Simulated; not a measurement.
Entries from a set of simulations; values are calculated unless marked as measured.

**Simulated STM of Fe monolayer on V(110), started antiferromagnetic**

The cell holds 10 atoms: 8 V and 2 Fe. Cell: a = 4.271 Å, b = 3.020 Å, c = 25.366 Å, α = 90.0°, β = 90.0°, γ = 90.0°. Vacuum lies along c.

- method: plane-wave DFT, PBE, built-in PAW; Tersoff-Hamann images (and 1 further level or step)
- program: unnamed code
- settings of one run: cutoff 420 eV, 14×20×1 k-mesh, Fermi-Dirac occupations, smearing width 0.05 eV, collinear spin, surface Fe monolayer on V(110), started antiferromagnetic, biases (-0.1, -0.5, -1, 0.1, 0.5, 1) V, heights (2.5, 4) Å, PAW set soft 2, starting moments 0 0 0 0 0 0 0 0 3 -3 μB
- cost: 4 runs, 16 min in all on 4 threads of Arm Neoverse V1, shared host (the runs of this entry)
- notes: In doubt: warnings of the run leave room for a lower electronic state, so energies may not be the lowest and differences between runs may mislead. The run is spin-polarised, with a total moment of 0.00 μB a cell (absolute 6.00). The program’s warnings: other magnetic order and xc potential rough in thin density. Windows of 0.1 eV or less hold few states of the mesh, so their images are sensitive to sampling. The in-plane cell was held at the value typed in, not relaxed. The program flags that a lower electronic or magnetic state may exist in some of these runs, so differences between them are in doubt.
- work function: 4.23 eV
- filled states, sample bias -0.1 V, setpoint the mean density at 2.5 Å: corrugation 0.014 Å, highest over Fe
- filled states, sample bias -0.1 V, setpoint the mean density at 4 Å: corrugation 0.0035 Å, too flat to name a site
- filled states, sample bias -0.5 V, setpoint the mean density at 2.5 Å: corrugation 0.022 Å, highest over Fe
- filled states, sample bias -0.5 V, setpoint the mean density at 4 Å: corrugation 7.0e-4 Å, too flat to name a site
- filled states, sample bias -1 V, setpoint the mean density at 2.5 Å: corrugation 0.031 Å, highest 1.0 Å off the nearest upper atom (Fe)
- filled states, sample bias -1 V, setpoint the mean density at 4 Å: corrugation 0.0067 Å, too flat to name a site
- empty states, sample bias +0.1 V, setpoint the mean density at 2.5 Å: corrugation 0.017 Å, highest over V
- empty states, sample bias +0.1 V, setpoint the mean density at 4 Å: corrugation 0.0068 Å, too flat to name a site
- empty states, sample bias +0.5 V, setpoint the mean density at 2.5 Å: corrugation 0.015 Å, highest over Fe
- empty states, sample bias +0.5 V, setpoint the mean density at 4 Å: corrugation 0.0017 Å, too flat to name a site
- empty states, sample bias +1 V, setpoint the mean density at 2.5 Å: corrugation 0.063 Å, highest over Fe
- empty states, sample bias +1 V, setpoint the mean density at 4 Å: corrugation 0.0061 Å, too flat to name a site

The bright spots lie over Fe or, by bias and height, over a point to the side of Fe in the filled states and over V or, by bias and height, over Fe in the empty states, with corrugations from 7.0e-4 to 0.063 Å. Between 3 and 5 Å the density falls as exp(−2κz) with κ from 1.00 to 1.19 Å⁻¹, so the current drops by a factor of 7.5 to 11 per ångström.

[Hosts, paths, dates, database ids (printed as entryN), source tags and the programs' standing remarks are cut or masked in the printed files.]
